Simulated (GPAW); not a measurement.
# Screening of a field by 1T-CrTe2 monolayer

Aim: the dipole that a field along the normal induces in 1T-CrTe2 monolayer.

Calculated with GPAW 26.7.0; GPAW, PAW setups; layer in a repeated cell with vacuum, relaxation of atoms and in-plane cell, in the first sound run; inputs show where later runs differ.

## 1. The structure

The cell holds 3 atoms: 2 Te and 1 Cr. Cell: a = 3.690 Å, b = 3.690 Å, c = 19.155 Å, α = 90.0°, β = 90.0°, γ = 120.0°. Vacuum lies along c.

## 2. Relaxing the atoms

Forces are removed first; all later runs use this geometry.

The input, run.py:

```python
import json
import numpy as np
from ase import Atoms
from ase.filters import FrechetCellFilter
from ase.optimize import BFGS
from gpaw import GPAW, PW

slab = Atoms(
    ['Te', 'Cr', 'Te'],
    positions=[
        [1.84500, 1.06521, 8.00000],
        [0.00000, 0.00000, 9.57769],
        [-0.00000, 2.13042, 11.15538]],
    cell=[[3.69, 0.0, 0.0], [-1.845, 3.19563, 0.0], [0.0, 0.0, 19.1554]],
    pbc=[True, True, True],
    magmoms=[0.0, 3.0, 0.0])

slab.calc = GPAW(mode=PW(600), xc='PBE', kpts={'size': (9, 9, 1), 'gamma': True},
                 occupations={'name': 'fermi-dirac', 'width': 0.05}, nbands='160%',
                 convergence={'density': 1e-05}, maxiter=200,
                 symmetry={'tolerance': 1e-3}, txt='slab.txt')
result = {}
# The in-plane cell is free; stress needs a cell that repeats along all three vectors
path = []
opt = BFGS(FrechetCellFilter(slab, mask=[1, 1, 0, 0, 0, 1]), maxstep=0.2)
opt.attach(lambda: path.append((slab.get_potential_energy(), slab.positions.tolist(), slab.get_forces().tolist())))
result['relaxed'] = bool(opt.run(fmax=0.02, steps=45))
result['path'] = path
result['cell'] = slab.cell.tolist()
print('in-plane lattice', slab.cell.cellpar().round(4)[[0, 1, 5]])
energy = slab.get_potential_energy()
fermi = slab.calc.get_fermi_level()
v = slab.calc.get_electrostatic_potential().mean((0, 1)) - fermi
n = slab.calc.get_pseudo_density().mean((0, 1))
L = slab.cell[2, 2]
z = np.arange(len(v)) * L / len(v)
low, high = slab.positions[:, 2].min(), slab.positions[:, 2].max()
below, above = np.interp([low - 5.8, high + 5.8], z, v)
slopes = [np.interp(x, z, np.gradient(v, z)) for x in (low - 5.8, high + 5.8)]
eps = np.array([[slab.calc.get_eigenvalues(k, s) for k in range(len(slab.calc.get_ibz_k_points()))]
                for s in range(slab.calc.get_number_of_spins())]) - fermi
top, bottom = eps[eps < 0].max(), eps[eps > 0].min()
dipole = slab.get_dipole_moment()[2]
print(f'energy {energy:.4f} eV, Fermi level {fermi:.4f} eV, dipole {dipole:.5f} e A')
print(f'potential 5.8 A off the faces, from the Fermi level: lower {below:.4f} eV, upper {above:.4f} eV')
print(f'slope of the potential there: lower {slopes[0]:.5f}, upper {slopes[1]:.5f} eV/A')
print(f'nearest levels on the mesh: {top:.4f} and {bottom:.4f} eV')
print('magnetic moment', round(slab.get_magnetic_moment(), 3))
result.update(energy=energy, fermi=fermi, dipole=dipole, below=below, above=above, slopes=slopes, edges=[top, bottom],
              z=z.tolist(), v=v.tolist(), n=n.tolist(), positions=slab.positions.tolist(),
              forces=slab.get_forces(apply_constraint=False).tolist(), moments=slab.get_magnetic_moments().tolist())
json.dump(result, open('result.json', 'w'))
```

Command:

```sh
$ OMP_NUM_THREADS=1 OPENBLAS_NUM_THREADS=1 python run.py
```

What it wrote:

```text
Step          Energy          fmax
BFGS:    0      -16.328866        0.622834
BFGS:    1      -16.342616        0.524697
BFGS:    2      -16.373797        0.110238
BFGS:    3      -16.374710        0.121781
BFGS:    4      -16.376048        0.143813
BFGS:    5      -16.377914        0.138163
BFGS:    6      -16.379522        0.084482
BFGS:    7      -16.380025        0.029454
BFGS:    8      -16.380105        0.005086
in-plane lattice [  3.6796   3.6796 120.    ]
energy -16.3723 eV, Fermi level -1.1875 eV, dipole -0.00065 e A
potential 5.8 A off the faces, from the Fermi level: lower 5.1331 eV, upper 5.1338 eV
slope of the potential there: lower -0.00012, upper -0.00024 eV/A
nearest levels on the mesh: -0.0029 and 0.0549 eV
magnetic moment 2.514
```

It took 9.5 min on 1 thread of AMD EPYC 7R13 (Zen 3), shared host; peak memory 0.49 GiB.

This step gave:

* dipole along the normal: -6.45e-4 e·Å
* levels nearest the Fermi level on the mesh: -0.002862, 0.05490 eV from the Fermi level
* site moments: -0.1262, 2.612, -0.1262 μB
* sum of the site moments: 2.360 μB

The electrostatic potential energy of an electron (without an applied field's), less the Fermi level, planar mean by z:

z (Å), electrostatic potential energy of an electron (without an applied field's), less the Fermi level, planar mean (eV) and a bar from the least value:
```
        0        5.1 ##############################
        1        5.1 ##############################
        2        5.1 ##############################
        3        5.1 ##############################
        4        5.1 ##############################
        5        5.1 ##############################
        6        4.8 ##############################
        7        0.4 ########################
        8      -18.1 
        9       -4.0 ##################
       10       -5.5 ################
       11      -15.4 ####
       12       -2.0 #####################
       13        4.7 #############################
       14        5.1 ##############################
       15        5.1 ##############################
       16        5.1 ##############################
       17        5.1 ##############################
       18        5.1 ##############################
       19        5.1 ##############################
```

The pseudo valence density, planar mean oscillates, so the rows of the table below give means over windows of 1.11 Å about each position, cut where the curve ends. Its maxima inside the range that stand out by 2 % of the span (Å: e/Å³): 7.4: 0.275, 8.6: 0.335, 9.6: 0.437, 10.6: 0.335, 11.8: 0.275. Its minima: 7.9: 0.100, 8.9: 0.303, 10.3: 0.303, 11.3: 0.100.

Pseudo valence density, planar mean against z; means over each step:

z (Å), pseudo valence density, planar mean (e/Å³) and a bar:
```
     2.77      0.000 
     3.88      0.000 
     4.99      0.001 
     6.10      0.025 ##
     7.21      0.192 ################
     8.32      0.250 ####################
     9.43      0.366 ##############################
    10.54      0.297 ########################
    11.65      0.196 ################
    12.76      0.053 ####
    13.87      0.003 
    14.98      0.000 
    16.09      0.000
```

Site moment by atom:

| atom | site moment (μB) |
| --- | --- |
| Te1 | -0.13 |
| Cr2 | 2.61 |
| Te3 | -0.13 |

The relaxation lowered the energy of the cell by 0.0525 eV (energies extrapolated to zero smearing; the optimiser's log prints free energies). The largest force left on a free atom is 0.0051 eV/Å.

## 3. The slab's potential

The work function is the vacuum plateau of the electrostatic potential less the Fermi level; a dipole layer lets the two faces have plateaus of their own.

This step: GPAW, PAW setups; slab in vacuum (GPAW 26.7.0).

The cell differs from the one that the last finished run ended in (c 19.155 → 19.337 Å).

Changes to run.py since step 2:

```diff
@@ -3,4 +3,2 @@
 from ase import Atoms
-from ase.filters import FrechetCellFilter
-from ase.optimize import BFGS
 from gpaw import GPAW, PW
@@ -10,22 +8,15 @@
     positions=[
-        [1.84500, 1.06521, 8.00000],
-        [0.00000, 0.00000, 9.57769],
-        [-0.00000, 2.13042, 11.15538]],
-    cell=[[3.69, 0.0, 0.0], [-1.845, 3.19563, 0.0], [0.0, 0.0, 19.1554]],
-    pbc=[True, True, True],
+        [1.83982, 1.06222, 8.00000],
+        [0.00000, -0.00000, 9.66854],
+        [-0.00000, 2.12444, 11.33708]],
+    cell=[[3.67964, 0.0, 0.0], [-1.83982, 3.18666, 0.0], [0.0, 0.0, 19.3371]],
+    pbc=[True, True, False],
     magmoms=[0.0, 3.0, 0.0])
 
-slab.calc = GPAW(mode=PW(600), xc='PBE', kpts={'size': (9, 9, 1), 'gamma': True},
+slab.calc = GPAW(mode=PW(400), xc='PBE', kpts={'size': (9, 9, 1), 'gamma': True},
                  occupations={'name': 'fermi-dirac', 'width': 0.05}, nbands='160%',
                  convergence={'density': 1e-05}, maxiter=200,
+                 poissonsolver={'dipolelayer': 'xy'},
                  symmetry={'tolerance': 1e-3}, txt='slab.txt')
 result = {}
-# The in-plane cell is free; stress needs a cell that repeats along all three vectors
-path = []
-opt = BFGS(FrechetCellFilter(slab, mask=[1, 1, 0, 0, 0, 1]), maxstep=0.2)
-opt.attach(lambda: path.append((slab.get_potential_energy(), slab.positions.tolist(), slab.get_forces().tolist())))
-result['relaxed'] = bool(opt.run(fmax=0.02, steps=45))
-result['path'] = path
-result['cell'] = slab.cell.tolist()
-print('in-plane lattice', slab.cell.cellpar().round(4)[[0, 1, 5]])
 energy = slab.get_potential_energy()
```

What it wrote:

```text
energy -16.3165 eV, Fermi level -1.2229 eV, dipole -0.00066 e A
potential 5.8 A off the faces, from the Fermi level: lower 5.1306 eV, upper 5.1340 eV
slope of the potential there: lower 0.00006, upper -0.00006 eV/A
nearest levels on the mesh: -0.0025 and 0.0553 eV
magnetic moment 2.513
```

It took 56 s on 1 thread; peak memory 0.23 GiB.

Numbers from this step:

```yaml
dipole_along_the_normal: -6.56e-4 e·Å
levels_nearest_the_fermi_level_on_the_mesh: -0.002506, 0.05528 eV from the Fermi level
upper_work_function: 5.134 eV
lower_work_function: 5.131 eV
site_moments: -0.1262, 2.610, -0.1262 μB
sum_of_the_site_moments: 2.358 μB
```

Table of electrostatic potential energy of an electron (without an applied field's), less the Fermi level, planar mean by z:

| z (Å) | electrostatic potential energy of an electron (without an applied field's), less the Fermi level, planar mean (eV) |
| --- | --- |
| 0.0 | 5.13 |
| 0.5 | 5.13 |
| 1.0 | 5.13 |
| 1.5 | 5.13 |
| 2.0 | 5.13 |
| 2.5 | 5.13 |
| 3.0 | 5.13 |
| 3.5 | 5.13 |
| 4.0 | 5.13 |
| 4.5 | 5.13 |
| 5.0 | 5.12 |
| 5.5 | 5.07 |
| 6.0 | 4.90 |
| 6.5 | 4.18 |
| 7.0 | 1.40 |
| 7.5 | -7.79 |
| 8.0 | -18.4 |
| 8.5 | -8.92 |
| 9.0 | -3.54 |
| 9.5 | -8.74 |
| 10.0 | -6.74 |
| 10.5 | -3.80 |
| 11.0 | -13.1 |
| 11.5 | -16.9 |
| 12.0 | -3.77 |
| 12.5 | 2.73 |
| 13.0 | 4.54 |
| 13.5 | 4.99 |
| 14.0 | 5.10 |
| 14.5 | 5.13 |
| 15.0 | 5.13 |
| 15.5 | 5.13 |
| 16.0 | 5.13 |
| 16.5 | 5.13 |
| 17.0 | 5.13 |
| 17.5 | 5.13 |
| 18.0 | 5.13 |
| 18.5 | 5.13 |
| 19.0 | 5.13 |

Pseudo valence density, planar mean against z:

| z (Å) | pseudo valence density, planar mean (e/Å³) |
| --- | --- |
| 0.00 | 1.2e-6 |
| 0.64 | -1.1e-6 |
| 1.29 | 1.2e-6 |
| 1.93 | -8.9e-7 |
| 2.58 | 1.8e-6 |
| 3.22 | 3.7e-6 |
| 3.87 | 2.7e-5 |
| 4.51 | 1.6e-4 |
| 5.37 | 0.00171 |
| 6.02 | 0.0105 |
| 6.66 | 0.0611 |
| 7.31 | 0.245 |
| 7.95 | 0.101 |
| 8.59 | 0.337 |
| 9.24 | 0.320 |
| 9.88 | 0.388 |
| 10.53 | 0.318 |
| 11.17 | 0.161 |
| 11.82 | 0.276 |
| 12.46 | 0.105 |
| 13.11 | 0.0191 |
| 13.75 | 0.00312 |
| 14.61 | 2.9e-4 |
| 15.25 | 4.7e-5 |
| 15.90 | 9.1e-6 |
| 16.54 | 5.1e-7 |
| 17.19 | 1.4e-6 |
| 17.83 | -1.0e-6 |
| 18.48 | 1.2e-6 |
| 19.12 | -1.1e-6 |

The potential is flat to 5.5e-5 eV/Å where it is read, so the vacuum is wide enough.

## 4. Field on

A uniform field along the normal polarises the slab; the atoms stay fixed, so this is the electronic response alone.

Changes to run.py since step 3:

```diff
@@ -4,2 +4,3 @@
 from gpaw import GPAW, PW
+from gpaw.external import ConstantElectricField
 
@@ -19,2 +20,3 @@
                  poissonsolver={'dipolelayer': 'xy'},
+                 external=ConstantElectricField(-0.2, [0, 0, 1]),
                  symmetry={'tolerance': 1e-3}, txt='slab.txt')
```

What it wrote:

```text
energy -16.3241 eV, Fermi level -1.2251 eV, dipole -0.07836 e A
potential 5.8 A off the faces, from the Fermi level: lower 4.5313 eV, upper 5.7405 eV
slope of the potential there: lower 0.00007, upper -0.00004 eV/A
nearest levels on the mesh: -0.0026 and 0.0550 eV
magnetic moment 2.514
```

Run time: 2.5 min. Hardware: 1 thread; peak memory 0.33 GiB.

Numbers from this step:

- dipole along the normal: -0.07836 e·Å
- levels nearest the Fermi level on the mesh: -0.002614, 0.05503 eV from the Fermi level
- site moments: -0.1265, 2.610, -0.1259 μB
- potential below the slab, the applied field's own ramp left out: 4.531 eV from the Fermi level
- potential above the slab, the applied field's own ramp left out: 5.740 eV from the Fermi level

Electrostatic potential energy of an electron (without an applied field's), less the Fermi level, planar mean against z:

| z (Å) | electrostatic potential energy of an electron (without an applied field's), less the Fermi level, planar mean (eV) |
| --- | --- |
| 0.0 | 5.14 |
| 0.5 | 4.53 |
| 1.0 | 4.53 |
| 1.5 | 4.53 |
| 2.0 | 4.53 |
| 2.5 | 4.53 |
| 3.0 | 4.53 |
| 3.5 | 4.53 |
| 4.0 | 4.53 |
| 4.5 | 4.53 |
| 5.0 | 4.52 |
| 5.5 | 4.48 |
| 6.0 | 4.32 |
| 6.5 | 3.63 |
| 7.0 | 0.907 |
| 7.5 | -8.21 |
| 8.0 | -18.8 |
| 8.5 | -9.15 |
| 9.0 | -3.67 |
| 9.5 | -8.77 |
| 10.0 | -6.68 |
| 10.5 | -3.64 |
| 11.0 | -12.8 |
| 11.5 | -16.5 |
| 12.0 | -3.33 |
| 12.5 | 3.25 |
| 13.0 | 5.11 |
| 13.5 | 5.58 |
| 14.0 | 5.70 |
| 14.5 | 5.73 |
| 15.0 | 5.74 |
| 15.5 | 5.74 |
| 16.0 | 5.74 |
| 16.5 | 5.74 |
| 17.0 | 5.74 |
| 17.5 | 5.74 |
| 18.0 | 5.74 |
| 18.5 | 5.74 |
| 19.0 | 5.65 |

The dipole is now -0.0784 e Å, against -6.6e-4 in the run without a field.

## 5. Field on

Changes to run.py since step 4:

```diff
@@ -20,3 +20,3 @@
                  poissonsolver={'dipolelayer': 'xy'},
-                 external=ConstantElectricField(-0.2, [0, 0, 1]),
+                 external=ConstantElectricField(-0.1, [0, 0, 1]),
                  symmetry={'tolerance': 1e-3}, txt='slab.txt')
```

What it wrote:

```text
energy -16.3182 eV, Fermi level -1.2234 eV, dipole -0.03917 e A
potential 5.8 A off the faces, from the Fermi level: lower 4.8310 eV, upper 5.4355 eV
slope of the potential there: lower 0.00006, upper -0.00005 eV/A
nearest levels on the mesh: -0.0026 and 0.0551 eV
magnetic moment 2.514
```

Elapsed: 3 min, on 1 thread; peak memory 0.33 GiB.

Numbers from this step:

```
dipole along the normal                                         : -0.03917 e·Å
levels nearest the Fermi level on the mesh                      : -0.002634, 0.05507 eV from the Fermi level
site moments                                                    : -0.1263, 2.610, -0.1260 μB
potential below the slab, the applied field's own ramp left out : 4.831 eV from the Fermi level
potential above the slab, the applied field's own ramp left out : 5.435 eV from the Fermi level
```

The electrostatic potential energy of an electron (without an applied field's), less the Fermi level, planar mean by z:

| z (Å) | electrostatic potential energy of an electron (without an applied field's), less the Fermi level, planar mean (eV) |
| --- | --- |
| 0.0 | 5.13 |
| 0.5 | 4.83 |
| 1.0 | 4.83 |
| 1.5 | 4.83 |
| 2.0 | 4.83 |
| 2.5 | 4.83 |
| 3.0 | 4.83 |
| 3.5 | 4.83 |
| 4.0 | 4.83 |
| 4.5 | 4.83 |
| 5.0 | 4.82 |
| 5.5 | 4.78 |
| 6.0 | 4.61 |
| 6.5 | 3.91 |
| 7.0 | 1.16 |
| 7.5 | -8.00 |
| 8.0 | -18.6 |
| 8.5 | -9.03 |
| 9.0 | -3.60 |
| 9.5 | -8.76 |
| 10.0 | -6.71 |
| 10.5 | -3.72 |
| 11.0 | -12.9 |
| 11.5 | -16.7 |
| 12.0 | -3.55 |
| 12.5 | 2.99 |
| 13.0 | 4.82 |
| 13.5 | 5.28 |
| 14.0 | 5.40 |
| 14.5 | 5.43 |
| 15.0 | 5.43 |
| 15.5 | 5.43 |
| 16.0 | 5.44 |
| 16.5 | 5.44 |
| 17.0 | 5.44 |
| 17.5 | 5.44 |
| 18.0 | 5.44 |
| 18.5 | 5.44 |
| 19.0 | 5.39 |

The dipole is now -0.0392 e Å, against -6.6e-4 in the run without a field.

## 6. Field on

Changes to run.py since step 5:

```diff
@@ -20,3 +20,3 @@
                  poissonsolver={'dipolelayer': 'xy'},
-                 external=ConstantElectricField(-0.1, [0, 0, 1]),
+                 external=ConstantElectricField(-0.05, [0, 0, 1]),
                  symmetry={'tolerance': 1e-3}, txt='slab.txt')
```

What it wrote:

```text
energy -16.3167 eV, Fermi level -1.2230 eV, dipole -0.01958 e A
potential 5.8 A off the faces, from the Fermi level: lower 4.9815 eV, upper 5.2837 eV
slope of the potential there: lower 0.00006, upper -0.00005 eV/A
nearest levels on the mesh: -0.0026 and 0.0551 eV
magnetic moment 2.514
```

Run time: 2.6 min. Hardware: 1 thread; peak memory 0.33 GiB.

The electrostatic potential energy of an electron (without an applied field's), less the Fermi level, planar mean by z:

z (Å), electrostatic potential energy of an electron (without an applied field's), less the Fermi level, planar mean (eV) and a bar from the least value:
```
        0        5.1 ##############################
        1        5.0 ##############################
        2        5.0 ##############################
        3        5.0 ##############################
        4        5.0 ##############################
        5        5.0 ##############################
        6        4.8 #############################
        7        1.3 #########################
        8      -18.5 
        9       -3.6 ###################
       10       -6.7 ###############
       11      -13.0 #######
       12       -3.7 ###################
       13        4.7 #############################
       14        5.2 ##############################
       15        5.3 ##############################
       16        5.3 ##############################
       17        5.3 ##############################
       18        5.3 ##############################
       19        5.3 ##############################
```

## 7. In a field

Changes to run.py since step 6:

```diff
@@ -20,3 +20,3 @@
                  poissonsolver={'dipolelayer': 'xy'},
-                 external=ConstantElectricField(-0.05, [0, 0, 1]),
+                 external=ConstantElectricField(0.05, [0, 0, 1]),
                  symmetry={'tolerance': 1e-3}, txt='slab.txt')
```

What it wrote:

```text
energy -16.3167 eV, Fermi level -1.2230 eV, dipole 0.01958 e A
potential 5.8 A off the faces, from the Fermi level: lower 5.2837 eV, upper 4.9815 eV
slope of the potential there: lower 0.00005, upper -0.00006 eV/A
nearest levels on the mesh: -0.0026 and 0.0551 eV
magnetic moment 2.514
```

The job ended after 2.7 min (1 thread; peak memory 0.33 GiB).

## 8. In a field

Changes to run.py since step 7:

```diff
@@ -20,3 +20,3 @@
                  poissonsolver={'dipolelayer': 'xy'},
-                 external=ConstantElectricField(0.05, [0, 0, 1]),
+                 external=ConstantElectricField(0.1, [0, 0, 1]),
                  symmetry={'tolerance': 1e-3}, txt='slab.txt')
```

What it wrote:

```text
energy -16.3182 eV, Fermi level -1.2234 eV, dipole 0.03917 e A
potential 5.8 A off the faces, from the Fermi level: lower 5.4355 eV, upper 4.8310 eV
slope of the potential there: lower 0.00005, upper -0.00006 eV/A
nearest levels on the mesh: -0.0026 and 0.0551 eV
magnetic moment 2.514
```

The job ended after 2.9 min (1 thread; peak memory 0.33 GiB).

The dipole is now 0.0392 e Å, against -6.6e-4 in the run without a field.

[end of part 1 of 2]

[Logs are printed without paths, hosts, clocks, repeated set-up lines and the standing remarks that a program may print on its own settings, such as how far it seeks lower states.]

[Hosts, paths, dates, database ids (printed as entryN), source tags and the programs' standing remarks are cut or masked in the printed files.]
